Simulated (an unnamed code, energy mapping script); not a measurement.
# MnSb in the zinc-blende structure: exchange couplings from total energies, part 3 of 3

How strongly do the moments of MnSb in the zinc-blende structure couple under LDA+U (2.8 eV)? The plan is to run several orders and fit a Heisenberg model.

LDA with U = 2.8 eV on Mn d, ortho-atomic projectors; plane waves, U on orthogonalised atomic orbitals unless named otherwise, collinear spin, no spin–orbit coupling.

So far. Step 9 (Order 6: uncompensated ++−, cell C of 6 atoms): The run ends ferrimagnetic, 183.69 meV a magnetic atom above the parallel order of its cell (energies taken at zero occupation width, not the printed F). Step 10 (Run 7 (parallel; cell D, 6 atoms)): The run ends ferromagnetic. For each magnetic atom its energy differs from the parallel run of the first cell by -0.79 meV, an error that one common reference would have brought in.

### 11. Uncompensated ++− start in cell D (6 atoms)

This order reverses 5.33 of the 12 neighbours at 4.54 Å and 1.33 of the 6 neighbours at 6.42 Å, counted for an average magnetic atom.

File input.yaml:

```yaml
crystal:
  lattice:
    - [0.0, 3.212663102, 3.212663102]
    - [0.0, 3.212663102, -3.212663102]
    - [-9.637989306, -3.212663102, 0.0]
  atoms:
    - { symbol: Mn, position: [0.0, 0.0, 0.0], spin: 3.5 }
    - { symbol: Mn, position: [0.333333333, 0.333333333, 0.666666667], spin: 3.5 }
    - { symbol: Mn, position: [0.666666667, 0.666666667, 0.333333333], spin: -3.5 }
    - { symbol: Sb, position: [0.416666667, 0.916666667, 0.833333333] }
    - { symbol: Sb, position: [0.75, 0.25, 0.5] }
    - { symbol: Sb, position: [0.083333333, 0.583333333, 0.166666667] }
magnetization:
  spin_polarized: true
kpoints:
  mp_grid: { grid: [9, 9, 9] }
hamiltonian:
  xc: lda
  hubbard:
    sites:
      - { species: Mn, l: d, u_eff: 2.8 }
      - { site: 0, l: d, u_eff: 2.8, starting_ns: [{ spin: up, occupation_matrix: mn1_major }, { spin: down, occupation_matrix: mn1_minor }] }
      - { site: 1, l: d, u_eff: 2.8, starting_ns: [{ spin: up, occupation_matrix: mn1_major }, { spin: down, occupation_matrix: mn1_minor }] }
      - { site: 2, l: d, u_eff: 2.8, starting_ns: [{ spin: up, occupation_matrix: mn1_minor }, { spin: down, occupation_matrix: mn1_major }] }
    projectors: ortho-atomic
    occupation_matrices:
      mn1_major:
        matrix:
          - [0.993, 0.0, 0.0, 0.0, 0.0]
          - [0.0, 0.977, 0.0, 0.0, 0.0]
          - [0.0, 0.0, 0.977, 0.0, 0.0]
          - [0.0, 0.0, 0.0, 0.993, 0.0]
          - [0.0, 0.0, 0.0, 0.0, 0.977]
      mn1_minor:
        matrix:
          - [0.036, 0.0, 0.0, 0.0, 0.0]
          - [0.0, 0.125, 0.0, 0.0, 0.0]
          - [0.0, 0.0, 0.125, 0.0, 0.0]
          - [0.0, 0.0, 0.0, 0.036, 0.0]
          - [0.0, 0.0, 0.0, 0.0, 0.125]
scf:
  occupations: { method: fermi_dirac, width: 0.08 }
output:
  eigenvalues: true
```

Launch:

```bash
> dft run input.yaml --threads 4 --pin off --max-ram 8192MiB --backend cpu --events-out ev --progress --plain --runs-dir out
```

Numbers of over 12 decimals in the logs are rounded to 6 here.

What it wrote:

```text
[...]
Crystal: 6 atoms, lattice volume = 198.951 Å³
Basis set: ecut = 420 eV, 3889 PW (Γ)
Bands: 61, of which v1, the nominal top of the filled ones, is band 45 counted from 1 (44 counted from 0)
Symmetry: 8 space group operations
[...]
k-points: 75 of 729 (time reversal used)
[...]
Starting moments: Σ|m| = 10.5 μB on 3 of 6 sites
[...]
k-point 0 ↑: bands = [... 41 lower, 3.9569, 4.9056, 4.9056, 5.5547, 5.5547, 6.3983, 6.6288, 6.6288, ... 12 higher]
  k-point 1 ↑: bands = [... 41 lower, 4.0866, 4.8969, 4.8969, 5.5651, 5.5651, 6.3386, 6.6379, 6.6379, ... 12 higher]
  k-point 2 ↑: bands = [... 41 lower, 4.3353, 4.8760, 4.8760, 5.5902, 5.5902, 6.1823, 6.6623, 6.6623, ... 12 higher]
  k-point 74 ↓: bands = [... 41 lower, 4.7891, 4.8322, 4.8930, 6.9461, 7.3345, 7.3505, 7.4298, 7.6200, ... 12 higher]
Occupation matrices written to <dir>
[key lines of the parts left out:]
SCF converged after 16 iterations
Magnetization: 3.7888 μB (46.8944 up, 43.1056 down)
Free energy (F): -30522.540042 eV
Fermi energy:    5.629901 eV
```

Wall time 88 s (4 threads of Arm Neoverse V1, shared host); peak memory 1.7 GiB; 5.8 min of CPU time.

The run ends ferrimagnetic, 148.42 meV a magnetic atom above the parallel order of its cell (energies taken at zero occupation width, not the printed F).

### 12. From energies to couplings

Each energy difference is a sum of couplings weighted by the pairs that the order reverses. A few near shells are fitted to the differences by least squares. Energies are those extrapolated to zero occupation width, not the free energies F.

The orders side by side; each is measured from the parallel order in the same cell and on the same mesh:

```
                      order  atoms  energy (meV a magnetic atom)  moments (μB)  moments kept as typed  opposed neighbours at 4.54, 6.42 Å
         parallel in cell A      4                          0.00          4.26                    yes                                0, 0
   compensated +− in cell A      4                        159.42          4.30                    yes                                6, 6
         parallel in cell B      4                          0.00          4.26                    yes                                0, 0
   compensated +− in cell B      4                        206.63          4.30                    yes                                8, 0
         parallel in cell C      6                          0.00          4.26                    yes                                0, 0
uncompensated ++− in cell C      6                        183.69  4.24 to 4.40                    yes                          6.67, 2.67
         parallel in cell D      6                          0.00          4.26                    yes                                0, 0
uncompensated ++− in cell D      6                        148.42  4.27 to 4.34                    yes                          5.33, 1.33
```

Couplings from the energies, with E = −Σ J e·e over ordered pairs:

```
 pair  distance (Å)  neighbours  J (meV)
Mn–Mn          4.54          12     13.3
Mn–Mn          6.42           6    0.323
```

Adding the shell at 7.87 Å gives 13, 0.33 and 0.046 meV and a mean-field temperature of 1247 K.

In mean field these couplings order at 1246 K, at q = 0 (the pattern repeats with the chemical cell).

### 13. Ordering temperature by Monte Carlo

Mean field ignores fluctuations and overstates the ordering temperature, so the model is also sampled. The heat capacity peaks where order sets in.

Classical unit spins with these couplings on 10×10×10 copies of a cell that holds the lowest order (1000 spins), heat-bath sweeps, cooled from random directions, 904 sweeps to settle and 2712 measured at each temperature, averaged over 4 runs.

```
T (K)  order along the lowest pattern  net moment  heat capacity (k_B a spin)
  150                            0.95        0.95                        1.03
  256                            0.91        0.91                        1.07
  415                            0.84        0.84                        1.17
  521                            0.79        0.79                        1.32
  628                            0.73        0.73                        1.37
  787                            0.62        0.62                        1.65
  893                            0.51        0.51                        1.95
  946                            0.42        0.42                        2.28
  999                            0.30        0.30                        2.22
 1105                            0.13        0.13                        0.78
 1265                            0.08        0.08                        0.37
 1371                            0.07        0.07                        0.27
```

The smoothed heat capacity peaks at 946 K.

### 14. Outcome

```yaml
lowest_order_tried: parallel
largest_fitted_value_mn_mn_at_4p54_a: 13.3 meV
ordering_temperature_mean_field: 1246 K
heat_capacity_peak_monte_carlo: 946 K
```

Of the orders tried, MnSb in the zinc-blende structure prefers parallel moments under LDA+U (2.8 eV), and the heat capacity of the fitted model peaks near 946 K (Monte Carlo, classical spins). The largest fitted coupling is the Mn–Mn pair at 4.54 Å, ferromagnetic at 13 meV. The orders also reverse pairs at 7.87 and 9.09 Å, which are not fitted, so the fitted values hold their part too. With 4 differences for 2 couplings the fit misses by 6.1 meV at most, a small part of the spread. In the fitted orders moments change by up to 3.2 % against the parallel run of the same cell, so their size stays put. Every order is gapless on its mesh at this level. In a metal exchange reaches farther, and a short model of fixed moments is less apt. Monte Carlo puts the peak at 0.76 of the mean-field temperature, since mean field leaves out fluctuations. In tests on simple cubic and body-centred models such peaks lay 5 to 6 % under the bulk value. The parallel order holds 4 μB a magnetic atom, spin 2; the common factor (S+1)/S would raise the classical 946 K to 1418 K, a correction that often overshoots. The cell was built from a prototype and relaxed; a distortion that needs a larger cell, or another structure that the compound may prefer, is not captured.

[Logs and program files are shortened in this print: banners, set-up blocks, solver, clock and traceback lines can be left out without a mark of their own.]

[Logs are printed without paths, hosts, clocks, repeated set-up lines and the standing remarks that a program may print on its own settings, such as how far it seeks lower states.]

[Hosts, paths, dates, database ids (printed as entryN), source tags and the programs' standing remarks are cut or masked in the printed files.]

[Where a cell is said to come from a database of computed structures, the database is the Materials Project.]
